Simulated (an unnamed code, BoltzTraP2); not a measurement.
## Carriers in LuCuSe2 (invented, CuAu-ordered zincblende type)

How do electrons and holes move in LuCuSe2 (invented, CuAu-ordered zincblende type)? Find the band edges, their curvature and the transport coefficients against doping.

Program: the unnamed code. Level of theory: DFT PBEsol, scalar-relativistic, plane waves, PAW. Results are calculated unless marked as measured.

## (1) Starting point

It takes space group P-4m2 (No. 115, tetragonal). The conventional cell has a = 4.548 Å, b = 4.548 Å, c = 6.432 Å, α = 90.00°, β = 90.00°, γ = 90.00°. Cu has 4 Se at 2.79 Å nearest. Nearest to Lu lie 4 Se at 2.79 Å. Nearest to Se lie 2 Cu at 2.79 Å and 2 Lu at 2.79 Å. Farther neighbours and most contacts between anions are not listed.

Structure file:

```cif
data_structure
_symmetry_space_group_name_H-M 'P 1'
_symmetry_Int_Tables_number 1
_cell_length_a 4.5479
_cell_length_b 4.5479
_cell_length_c 6.4317
_cell_angle_alpha 90.000
_cell_angle_beta 90.000
_cell_angle_gamma 90.000
_cell_volume 133.03
loop_
_atom_site_label
_atom_site_type_symbol
_atom_site_fract_x
_atom_site_fract_y
_atom_site_fract_z
_atom_site_occupancy
Cu1 Cu 0.00000 0.00000 0.00000 1
Lu2 Lu 0.50000 0.50000 0.50000 1
Se3 Se 0.00000 0.50000 0.25000 1
Se4 Se 0.50000 0.00000 0.75000 1
```

## (2) A first look on a coarse mesh

A coarse mesh with broad smearing shows cheaply whether there is a gap and how far the cell is from rest. The later settings follow from it.

The input, input.yaml:

```yaml
crystal:
  lattice:
    - [4.54789, 0.0, 0.0]
    - [0.0, 4.54789, 0.0]
    - [0.0, 0.0, 6.43168]
  atoms:
    - { symbol: Cu, position: [0.0, 0.0, 0.0] }
    - { symbol: Lu, position: [0.5, 0.5, 0.5] }
    - { symbol: Se, position: [0.0, 0.5, 0.25] }
    - { symbol: Se, position: [0.5, 0.0, 0.75] }
kpoints:
  mp_grid: { grid: [4, 4, 4] }
hamiltonian:
  xc: pbesol
scf:
  occupations: { method: gaussian, width: 0.1 }
output:
  forces: true
  stress: true
  eigenvalues: true
```

Command:

```sh
$ dft run input.yaml --threads 2 --pin off --max-ram 5120MiB --backend cpu --events-out ev --progress --plain --runs-dir out
```

Numbers of over 12 decimals in the logs are rounded to 6 here.

What it wrote:

```text
Engine: dft, x86_64-unknown-linux-gnu
Pseudopotentials: kind: paw
Pseudopotential: Cu, paw, valence charge 19, recommended cutoff 420 eV (normal), Cu.paw
Pseudopotential: Lu, paw, valence charge 25, recommended cutoff 420 eV (normal), Lu.paw
Pseudopotential: Se, paw, valence charge 16, recommended cutoff 420 eV (normal), Se.paw
Functional definition: PBEsol
  exchange = pbesol_x
  correlation = pbesol_c
Crystal: 4 atoms, lattice volume = 133.028 Å³
Basis set: ecut = 420 eV, 2589 PW (Γ), exchange–correlation on 64×64×90 points (8 copies of the dense FFT grid, shifted against one another)
Bands: 46, of which v1, the nominal top of the filled ones, is band 38 counted from 1 (37 counted from 0)
Symmetry: 8 space group operations
Space group: P-4m2 (ITA 115), of the structure as read, at distance tolerance 5.1e-5 Å
k-points: 18 of 64 (time reversal used)
Non-local potential: Cu, projectors of the file, l = 0: 3, l = 1: 2, l = 2: 3, l = 3: 1
Non-local potential: Lu, projectors of the file, l = 0: 3, l = 1: 2, l = 2: 2, l = 3: 3
Non-local potential: Se, projectors of the file, l = 0: 2, l = 1: 2, l = 2: 3, l = 3: 1
PAW form: soft (Blöchl's): semilocal exchange-correlation on the pseudo side does not see the compensation charge
PAW frozen core: Cu, regenerated for the run's functional, and the local potential with it (the file was generated under x = pbe(κ = 0.804, μ = 0.219515), c = pbe(β = 0.066725))
PAW frozen core: Lu, regenerated for the run's functional, and the local potential with it (the file was generated under x = pbe(κ = 0.804, μ = 0.219515), c = pbe(β = 0.066725))
PAW frozen core: Se, regenerated for the run's functional, and the local potential with it (the file was generated under x = pbe(κ = 0.804, μ = 0.219515), c = pbe(β = 0.066725))
PAW one-centre angular grid: Cu, 590 points (default); XC on 64 Gauss nodes
PAW one-centre angular grid: Lu, 590 points (default); XC on 64 Gauss nodes
PAW one-centre angular grid: Se, 590 points (default); XC on 64 Gauss nodes
Initial density: superposition of atomic densities (neutral atoms: chi_scale 0, normalization atom), corrected by the library's trained network
Initial wavefunctions: pseudopotential atomic-orbital guess
Functional: x = pbesol(κ = 0.804, μ = 0.123457), c = pbesol(β = 0.046)
SCF iter   1: F=—  HF=-32051.214836 eV  |F-HF|=—  |Δ(HF+E_count)|=         —  Δρ=6.46e-3  dr2=3.88e-2  ethr=1.77e-3  ⟨swp⟩=6.3  Hψ=3506  notcnv=0
preconditioner: auto → Resta (q_TF=auto, 2.485 Å⁻¹)  ε∞=8.2  [insulator: Δε(μ)=0.483 eV  Ē_g=7.604 eV  σ=0.100 eV  W_gap=1.00  n_scr=36 (ndim 8)  ℏωp=20.4 eV  f_vac=0.254  D(μ)=0.00/eV (n_scr^D=0)  ε∞_Penn≈8.2]
SCF iter   2: F=—  HF=-32051.211547 eV  |F-HF|=—  |Δ(HF+E_count)|=   3.29e-3  Δρ=5.19e-3  dr2=2.44e-2  ethr=5.11e-5  ⟨swp⟩=2.9  Hψ=2102  notcnv=0  defer=23
SCF iter   3: F=—  HF=-32051.205231 eV  |F-HF|=—  |Δ(HF+E_count)|=   6.32e-3  Δρ=1.35e-3  dr2=2.90e-3  ethr=3.21e-5  ⟨swp⟩=2.1  Hψ=1481  notcnv=0  defer=6
automatic band count: iteration 3 solves 45 bands in place of 46: the levels show a gap, and the empty bands left out lie too high to hold charge; the band table lists the bands solved (type scf.n_extra_bands for more)
SCF iter   4: F=—  HF=-32051.204979 eV  |F-HF|=—  |Δ(HF+E_count)|=   2.53e-4  Δρ=4.23e-4  dr2=4.01e-4  ethr=3.81e-6  ⟨swp⟩=2.0  Hψ=1343  notcnv=0  defer=6
SCF iter   5: F=—  HF=-32051.205017 eV  |F-HF|=—  |Δ(HF+E_count)|=   3.81e-5  Δρ=2.50e-4  dr2=1.01e-4  ethr=5.27e-7  ⟨swp⟩=2.0  Hψ=1420  notcnv=0  defer=6
SCF iter   6: F=—  HF=-32051.205011 eV  |F-HF|=—  |Δ(HF+E_count)|=   5.34e-6  Δρ=1.49e-4  dr2=3.46e-5  ethr=1.33e-7  ⟨swp⟩=2.0  Hψ=1380  notcnv=0  defer=2
SCF iter   7: F=—  HF=-32051.205047 eV  |F-HF|=—  |Δ(HF+E_count)|=   3.55e-5  Δρ=4.19e-5  dr2=4.24e-6  ethr=4.55e-8  ⟨swp⟩=2.0  Hψ=1205  notcnv=0
automatic band count: iteration 7 solves 44 bands in place of 45: the levels show a gap, and the empty bands left out lie too high to hold charge; the band table lists the bands solved (type scf.n_extra_bands for more)
SCF iter   8: F=—  HF=-32051.205052 eV  |F-HF|=—  |Δ(HF+E_count)|=   5.75e-6  Δρ=3.06e-5  dr2=9.97e-7  ethr=5.58e-9  ⟨swp⟩=2.0  Hψ=1309  notcnv=0
SCF iter   9: F=-32051.205053 eV  HF=-32051.205053 eV  |F-HF|=1.58e-8  |Δ(HF+E_count)|=   1.24e-7  Δρ=8.89e-6  dr2=7.25e-8  ethr=1.32e-10  ⟨swp⟩=8.0  Hψ=4726  notcnv=0
SCF 1 converged in 9 iterations: F = -32051.205053 eV  dr2 = 7.25e-8
  greatest PAW one-centre occupation: 1.000 electrons in one spin orbital (limit 2), on the Cu atom at site 0 (counted from 0), in its partial waves of l = 0
SCF converged after 9 iterations
Free energy (F): -32051.205053 eV
Harris-Foulkes:  -32051.205053 eV  (|F-HF|=1.58e-8)
Internal energy: -32051.205052 eV  (E = F + TS)
E sigma→0 (E₀):  -32051.205052 eV
Entropy (-TS):   -0.000001 eV (-0.000 meV/atom)
Fermi energy:    6.022946 eV
--- Per-component energies (eV) ---
  E_band       = -1566.883337
  E_kinetic    = 946.815600
  E_local      = -19462.747530  (includes V_loc(G=0)·N_el)
  E_nonlocal   = -192.159532
  E_hartree    = 8697.375106
  E_xc         = -504.223751
  E_vxc        = -558.521787  (∫ρ·V_xc dr)
  E_paw        = -12634.267433  (= ΣΔE_a)
  E_vpaw       = 304.997643  (= ΣTr[D̂ρ^β])
  E_aug_tail   = -0.000881  (compensation charges beyond the density's cutoff)
  E_ewald      = -8905.411902
  E_core_change = 3.415271  (= ΣΔE_core)
  E_smearing   = -0.000001  (= −TS)
  E_closure    = -0.000000  (closes the sum)
  Σ components = -32051.205053   (vs F -32051.205053, Δ=0.00e0)
--- Forces (eV/Å), atoms counted from 1 ---
  atom   1  Cu    -0.00000000     0.00000000     0.00000000
  atom   2  Lu    -0.00000000     0.00000000     0.00000000
  atom   3  Se     0.00000000     0.00000000    -0.23682871
  atom   4  Se     0.00000000    -0.00000000     0.23682871
  max |Σ_I F_I| component: 2.62e-16 eV/Å
--- Stress (GPa, compression-positive) ---
       -7.883495       0.000000      -0.000000
        0.000000      -7.883495      -0.000000
       -0.000000      -0.000000      -8.508871
  P = ⅓ Tr σ = -8.0920 GPa (-80.920 kbar)
--- Band table (eV; the first three rows and the last of 18) ---
  k-point 0: bands = [... 34 lower, 4.9956, 5.2364, 5.6056, 5.6056, 6.3078, 7.7871, 8.2423, 8.7516, ... 2 higher]
  k-point 1: bands = [... 34 lower, 4.9734, 5.2208, 5.6655, 5.6655, 6.9884, 7.8478, 8.5856, 8.7518, ... 2 higher]
  k-point 2: bands = [... 34 lower, 4.9743, 5.2251, 5.7258, 5.7258, 7.7629, 8.2489, 8.7520, 9.0099, ... 2 higher]
  k-point 17: bands = [... 34 lower, 5.0109, 5.0232, 5.0270, 5.1573, 7.8053, 7.8053, 8.8326, 9.0280, ... 2 higher]
```

Elapsed: 2.2 s, on 2 threads of AMD EPYC 9R45, shared host; peak memory 0.47 GiB; 4.1 s of CPU time.

The column dr2 measures how far the density is from self-consistency, as an energy; F and HF (Harris–Foulkes) agree once it is small.

A gap read on the k-mesh alone can miss the band edges.

Numbers from this step:

* free energy: -32051.2051 eV
* pressure: -8.092 GPa
* energy per atom: -8012.8013 eV
* volume per atom: 33.26 Å³
* VBM k: 0, 0, -0.5
* CBM k: 0, 0, 0
* gap on the ground-state mesh: 0.5820 eV
* direct gap on the ground-state mesh: 0.7022 eV

Force by atom:

| atom | x (eV/Å) | y (eV/Å) | z (eV/Å) | size |
| --- | --- | --- | --- | --- |
| Cu1 | 0.000 | 0.000 | 0.000 | 0.000 |
| Lu2 | 0.000 | 0.000 | 0.000 | 0.000 |
| Se3 | 0.000 | 0.000 | -0.237 | 0.237 |
| Se4 | 0.000 | 0.000 | 0.237 | 0.237 |

The cell starts stretched (-8.1 GPa), and the mesh shows a gap of 0.58 eV.

## (3) Rough relaxation

The start is far from rest, so a rough relaxation on the coarse mesh comes first.

input.yaml, as its differences from that of step 2:

```diff
@@ -20 +20,6 @@
   eigenvalues: true
+relax:
+  adjacent_minimum: "off"
+  f_tol: 0.05
+  max_steps: 80
+  cell: { stress_tol: 0.5 }
```

What it wrote:

```text
[...]
Crystal: 4 atoms, lattice volume = 133.028 Å³
Basis set: ecut = 420 eV, 2589 PW (Γ), exchange–correlation on 64×64×90 points (8 copies of the dense FFT grid, shifted against one another)
Bands: 46, of which v1, the nominal top of the filled ones, is band 38 counted from 1 (37 counted from 0)
Symmetry: 8 space group operations
[...]
k-points: 18 of 64 (time reversal used)
[...]
SCF iter   1: F=—  HF=-32051.214836 eV  |F-HF|=—  |Δ(HF+E_count)|=         —  Δρ=6.46e-3  dr2=3.88e-2  ethr=1.77e-3  ⟨swp⟩=6.3  Hψ=3506  notcnv=0
[...]
SCF iter   9: F=-32051.205053 eV  HF=-32051.205053 eV  |F-HF|=1.18e-8  |Δ(HF+E_count)|=   1.70e-7  Δρ=8.62e-6  dr2=6.92e-8  ethr=1.32e-10  ⟨swp⟩=10.7  Hψ=5243  notcnv=0
SCF 1 converged in 9 iterations: F = -32051.205053 eV  dr2 = 6.92e-8
[...]
relax step   1: F+E_penalty+E_count = -32051.20505259 eV  Δ(F+E_penalty+E_count) = +0.000e0 eV  max|allowed force component| = 2.368e-1 eV/Å  Δτ_max = 0.0000 Å  P = -8.092 GPa  Ω = 133.028 Å³  (9 SCF iters, dr2 threshold 1.00e-7 eV, accepted)
Crystal: 4 atoms, lattice volume = 115.399 Å³
Basis set: ecut = 420 eV, 2277 PW (Γ), exchange–correlation on 64×64×90 points (8 copies of the dense FFT grid, shifted against one another)
[...]
iter 1 solved again at ethr=1.30e-3 eV; its pass at ethr=3.10e-3 eV (dr2=9.86e-1 eV) is discarded
[...]
SCF iter  11: F=-32051.985194 eV  HF=-32051.985194 eV  |F-HF|=1.19e-7  |Δ(HF+E_count)|=   9.90e-8  Δρ=1.29e-5  dr2=1.12e-7  ethr=5.26e-10  ⟨swp⟩=6.8  Hψ=4239  notcnv=0
SCF 2 converged in 11 iterations: F = -32051.985194 eV  dr2 = 1.12e-7
relax step   2: F+E_penalty+E_count = -32051.98519365 eV  Δ(F+E_penalty+E_count) = -7.801e-1 eV  max|allowed force component| = 7.337e-1 eV/Å  Δτ_max = 0.0386 Å  P = -4.814 GPa  Ω = 115.399 Å³  energy of the carried Pulay correction = +3.370e-3 eV  (11 SCF iters, dr2 threshold 4.00e-7 eV, accepted)
Crystal: 4 atoms, lattice volume = 102.221 Å³
Basis set: ecut = 420 eV, 1947 PW (Γ), exchange–correlation on 64×64×90 points (8 copies of the dense FFT grid, shifted against one another)
[...]
SCF iter  12: F=-32052.389722 eV  HF=-32052.389722 eV  |F-HF|=6.28e-9  |Δ(HF+E_count)|=   1.27e-7  Δρ=3.23e-6  dr2=1.04e-8  ethr=3.15e-10  ⟨swp⟩=3.9  Hψ=3888  notcnv=0
SCF 3 converged in 12 iterations: F = -32052.389722 eV  dr2 = 1.04e-8
relax step   3: F+E_penalty+E_count = -32052.38972168 eV  Δ(F+E_penalty+E_count) = -4.045e-1 eV  max|allowed force component| = 1.977e-1 eV/Å  Δτ_max = 0.1920 Å  P = -1.262 GPa  Ω = 102.221 Å³  energy of the carried Pulay correction = +6.221e-3 eV  (12 SCF iters, dr2 threshold 4.00e-7 eV, accepted)
[...]
relax step   4: F+E_penalty+E_count = -32052.40615377 eV  Δ(F+E_penalty+E_count) = -1.643e-2 eV  max|allowed force component| = 7.244e-2 eV/Å  Δτ_max = 0.0166 Å  P = +0.645 GPa  Ω = 99.450 Å³  energy of the carried Pulay correction = +6.862e-3 eV  (9 SCF iters, dr2 threshold 4.00e-7 eV, accepted)
[...]
relax step   5: F+E_penalty+E_count = -32052.40925892 eV  Δ(F+E_penalty+E_count) = -3.105e-3 eV  max|allowed force component| = 2.913e-2 eV/Å  Δτ_max = 0.0033 Å  P = +0.068 GPa  Ω = 100.280 Å³  energy of the carried Pulay correction = +6.668e-3 eV  (7 SCF iters, dr2 threshold 4.00e-7 eV, accepted)
Basis set: ecut = 420 eV, 1927 PW (Γ), exchange–correlation on 60×60×80 points (8 copies of the dense FFT grid, shifted against one another)
[...]
SCF iter   8: F=-32052.404185 eV  HF=-32052.404185 eV  |F-HF|=1.86e-10  |Δ(HF+E_count)|=   3.70e-9  Δρ=6.26e-7  dr2=8.22e-10  ethr=5.26e-12  ⟨swp⟩=6.8  Hψ=4347  notcnv=0
SCF 6 converged in 8 iterations: F = -32052.404185 eV  dr2 = 8.22e-10
relax step   6: F+E_penalty+E_count = -32052.40418508 eV  Δ(F+E_penalty+E_count) = +5.074e-3 eV  max|allowed force component| = 2.993e-2 eV/Å  Δτ_max = 0.0000 Å  P = +0.046 GPa  Ω = 100.280 Å³  stress off target by 1.28e-1 GPa  SCF on the basis re-selected at this cell (its energy is not comparable with the rows above)  (8 SCF iters)
basis re-selected at this cell: Δ(F+E_penalty+E_count) = +5.074e-3 eV, ΔP = -0.022 GPa vs the last step (what re-selecting the basis moved, of the pressure what is left beyond the Pulay correction that the steps carried, after the strain that the cell walked since its last selection, with what the two solves' SCF thresholds leave and, on support functions, any second-order correction that the steps lacked; it is no measure of the basis error at this ecutwfc). The dense FFT grid was sized anew with the basis: this SCF ran on 30×30×40 points, the steps before it on 32×32×45, so part of this shift can come from that change (see relax.cell in the input reference). [rest of the remark cut]
SCF converged after 8 iterations
Free energy (F): -32052.404185 eV
[...]
Internal energy: -32052.404185 eV  (E = F + TS)
E sigma→0 (E₀):  -32052.404185 eV
Fermi energy:    9.774266 eV
[...]
--- Forces (eV/Å), atoms counted from 1 ---
  atom   1  Cu    -0.00000000     0.00000000     0.00000000
  atom   2  Lu    -0.00000000     0.00000000     0.00000000
  atom   3  Se     0.00000000    -0.00000000    -0.02992801
  atom   4  Se     0.00000000    -0.00000000     0.02992801
  max |Σ_I F_I| component: 3.66e-16 eV/Å
--- Stress (GPa, compression-positive) ---
        0.128153       0.000000      -0.000000
        0.000000       0.128153       0.000000
       -0.000000       0.000000      -0.118170
  P = ⅓ Tr σ = 0.0460 GPa (0.460 kbar)
--- Band table (eV; the first three rows and the last of 18) ---
  k-point 0: bands = [... 34 lower, 7.7659, 8.5599, 8.8965, 8.8965, 10.2921, 11.0543, 11.3419, 12.6528, ... 4 higher]
  k-point 1: bands = [... 34 lower, 7.6734, 8.4520, 9.0722, 9.0722, 11.0474, 11.2848, 12.1273, 12.6545, ... 4 higher]
  k-point 2: bands = [... 34 lower, 7.6185, 8.4025, 9.2499, 9.2499, 11.4565, 12.6562, 12.7126, 12.9637, ... 4 higher]
  k-point 17: bands = [... 34 lower, 7.4898, 7.5665, 7.6610, 8.2103, 11.3754, 11.3754, 12.8528, 12.9223, ... 4 higher]
--- Relaxed structure (5 steps of the walk, 5 accepted, 1 SCFs on fresh bases) ---
  F+E_penalty+E_count = -32052.40418508 eV   max|allowed force component| = 2.993e-2 eV/Å   (the final SCF, on the basis selected at the relaxed cell)
  cell:  # Å, volume = 100.2798 Å³
    - [4.207538, 0, -1.328204548357035e-17]
    - [0, 4.207538, 0]
    - [-1.8783626318088123e-17, 0, 5.664443]
  atoms:
    - { symbol: Cu, position: [0, 0, 1.0957190222703519e-18] }
    - { symbol: Lu, position: [0.500000, 0.500000, 0.500000] }
    - { symbol: Se, position: [1.3254523695847822e-18, 0.500000, 0.216232] }
    - { symbol: Se, position: [0.500000, 0, 0.783768] }
```

Run time: 14 s. Hardware: 2 threads; peak memory 0.52 GiB; 28 s of CPU time.

Relaxation path:

| step | energy less that of the first step (eV) | largest force component (eV/Å) | pressure (GPa) | volume (Å³) |
| --- | --- | --- | --- | --- |
| 1 | 0.0000 | 0.2368 | -8.09 | 133.03 |
| 2 | -0.7801 | 0.7337 | -4.81 | 115.40 |
| 3 | -1.1847 | 0.1977 | -1.26 | 102.22 |
| 4 | -1.2011 | 0.0724 | 0.65 | 99.45 |
| 5 | -1.2042 | 0.0291 | 0.07 | 100.28 |
| 6* | -1.1991 | 0.0299 | 0.05 | 100.28 |

Relaxation steps marked * repeat the geometry before them on a plane-wave basis chosen anew for their cell, so energy and pressure can jump there.

Forces are held to the 8 operations that the run works with; a distortion that breaks them can't arise in this run.

| conventional cell, symmetrised | before | after | change |
| --- | --- | --- | --- |
| a (Å) | 4.548 | 4.208 | -7.5 % |
| b (Å) | 4.548 | 4.208 | -7.5 % |
| c (Å) | 6.432 | 5.664 | -11.9 % |
| volume (Å³/atom) | 33.26 | 25.07 | -24.6 % |

The atoms that moved most (Å, as changes of fractional coordinates times the final cell):

| atom | dx | dy | dz | length |
| --- | --- | --- | --- | --- |
| Se4 | 0.000 | 0.000 | 0.191 | 0.191 |
| Se3 | 0.000 | 0.000 | -0.191 | 0.191 |

Final coordinates:

```cif
data_structure
_symmetry_space_group_name_H-M 'P 1'
_symmetry_Int_Tables_number 1
_cell_length_a 4.2075
_cell_length_b 4.2075
_cell_length_c 5.6644
_cell_angle_alpha 90.000
_cell_angle_beta 90.000
_cell_angle_gamma 90.000
_cell_volume 100.28
loop_
_atom_site_label
_atom_site_type_symbol
_atom_site_fract_x
_atom_site_fract_y
_atom_site_fract_z
_atom_site_occupancy
Cu1 Cu 0.00000 0.00000 0.00000 1
Lu2 Lu 0.50000 0.50000 0.50000 1
Se3 Se 0.00000 0.50000 0.21623 1
Se4 Se 0.50000 0.00000 0.78377 1
```

This step gave:

```
free energy                         : -32052.4042 eV
pressure                            : 0.04605 GPa
energy per atom                     : -8013.1010 eV
volume per atom                     : 25.07 Å³
gap on the ground-state mesh        : 1.042 eV
direct gap on the ground-state mesh : 1.396 eV
```

The relaxation ends with a largest force component of 0.030 eV/Å and a pressure of 0.05 GPa.

(Continued in part 2 of 3.)

[Launcher and loader lines and one remark on files are left out of these logs.]

[Logs are printed without paths, hosts, clocks, repeated set-up lines and the standing remarks that a program may print on its own settings, such as how far it seeks lower states.]

[Hosts, paths, dates, database ids (printed as entryN), source tags and the programs' standing remarks are cut or masked in the printed files.]
